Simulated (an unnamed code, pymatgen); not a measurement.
## Powder indexing, worked

The list is the powder pattern of one crystalline phase, taken with neutrons of λ = 1.909 Å. It contains Sr, P and Mg. Its calculated density is 3.31 g/cm³.

The pattern is calculated, not measured: kinematic powder neutron diffraction, constant wavelength, bound coherent scattering lengths of natural elements, Lorentz factor 1/(sin² θ cos θ), nuclear scattering alone (pymatgen; no thermal factor). In this Laue class inequivalent planes fall at the same angle; a line is named by one strong member, which may differ between radiations. Listed are all lines between 10° and 95°.

2θ in degrees (relative intensity): 17.347 (5.4), 26.059 (15), 31.477 (19), 35.109 (13), 44.242 (91), 45.972 (100), 49.494 (4.6), 53.605 (4.0), 53.797 (1.6), 56.779 (6.9), 59.131 (33), 60.726 (4.3), 65.706 (48), 73.240 (5.1), 73.402 (5.9), 74.202 (3.9), 75.943 (9.1), 79.397 (3.0), 80.178 (38), 83.890 (72), 85.121 (42), 87.733 (2.1), 91.876 (19)

**Task.** Index the lines, give the cell and say what the absences tell of the space group.

The lines index on hexagonal axes, where 1/d² = 4(h² + hk + k²)/(3a²) + l²/c². Least squares over the listed lines gives 4/(3a²) = 0.055792 and 1/c² = 0.024962 Å⁻².

| 2θ (°) | 1/d² obs | hkl | 1/d² calc |
| --- | --- | --- | --- |
| 17.347 | 0.02496 | 001 | 0.02496 |
| 26.059 | 0.05579 | 100 | 0.05579 |
| 31.477 | 0.08076 | 101 | 0.08075 |
| 35.109 | 0.09985 | 002 | 0.09985 |
| 44.242 | 0.15564 | 012 | 0.15564 |
| 45.972 | 0.16738 | 110 | 0.16738 |
| 49.494 | 0.19234 | 111 | 0.19234 |
| 53.605 | 0.22317 | 200 | 0.22317 |
| 53.797 | 0.22465 | 003 | 0.22466 |
| 56.779 | 0.24813 | 021 | 0.24813 |
| 59.131 | 0.26723 | 112 | 0.26723 |
| 60.726 | 0.28045 | 013 | 0.28045 |
| 65.706 | 0.32302 | 202 | 0.32302 |
| 73.240 | 0.39055 | 210 | 0.39055 |

(The table shows the first 14 lines; the rest index alike.) Cell: a = 4.8886 Å, c = 6.3294 Å; volume 131.0 Å³.

In the true structure no condition holds for general hkl: the lattice is primitive. The space group sets no further condition on zones or rows. Absences alone leave P3, P-3, P312, P321, P3m1, P31m, P-31m, P-3m1, P6, P-6, P6/m, P622, P6mm, P-6m2, P-62m and P6/mmm; intensities must choose among them.

The cell's mass is ρV/1.6605 = 261 u, which 1 × Sr2MgP2 (261.49 u each) matches.

Structure used (Sr2MgP2, P-3m1 (no. 164)):

```csv
site,atom,x,y,z
2d,Sr,2/3,1/3,0.2941
2d,P,2/3,1/3,0.8013
1a,Mg,0,0,0
```

The structure is made up (other elements in a known structure type) and was relaxed with DFT (PBEsol) in that symmetry; it need not be stable.

Wall times of the underlying runs (Sr2MgP2), all on 4 threads of AMD EPYC 7B13 (Zen 3), shared host:

| program | run | level | atoms | k-mesh | cutoff | wall time |
| --- | --- | --- | --- | --- | --- | --- |
| pymatgen | neutron powder pattern | – | – | – | – | 1.8 s |
| unnamed code | cell relaxation | PBEsol | 5 | 6×6×4 | 420 eV | 12 s |

[Logs are printed without paths, hosts, clocks, repeated set-up lines and the standing remarks that a program may print on its own settings, such as how far it seeks lower states.]

[A formula made up here can match a known compound.]
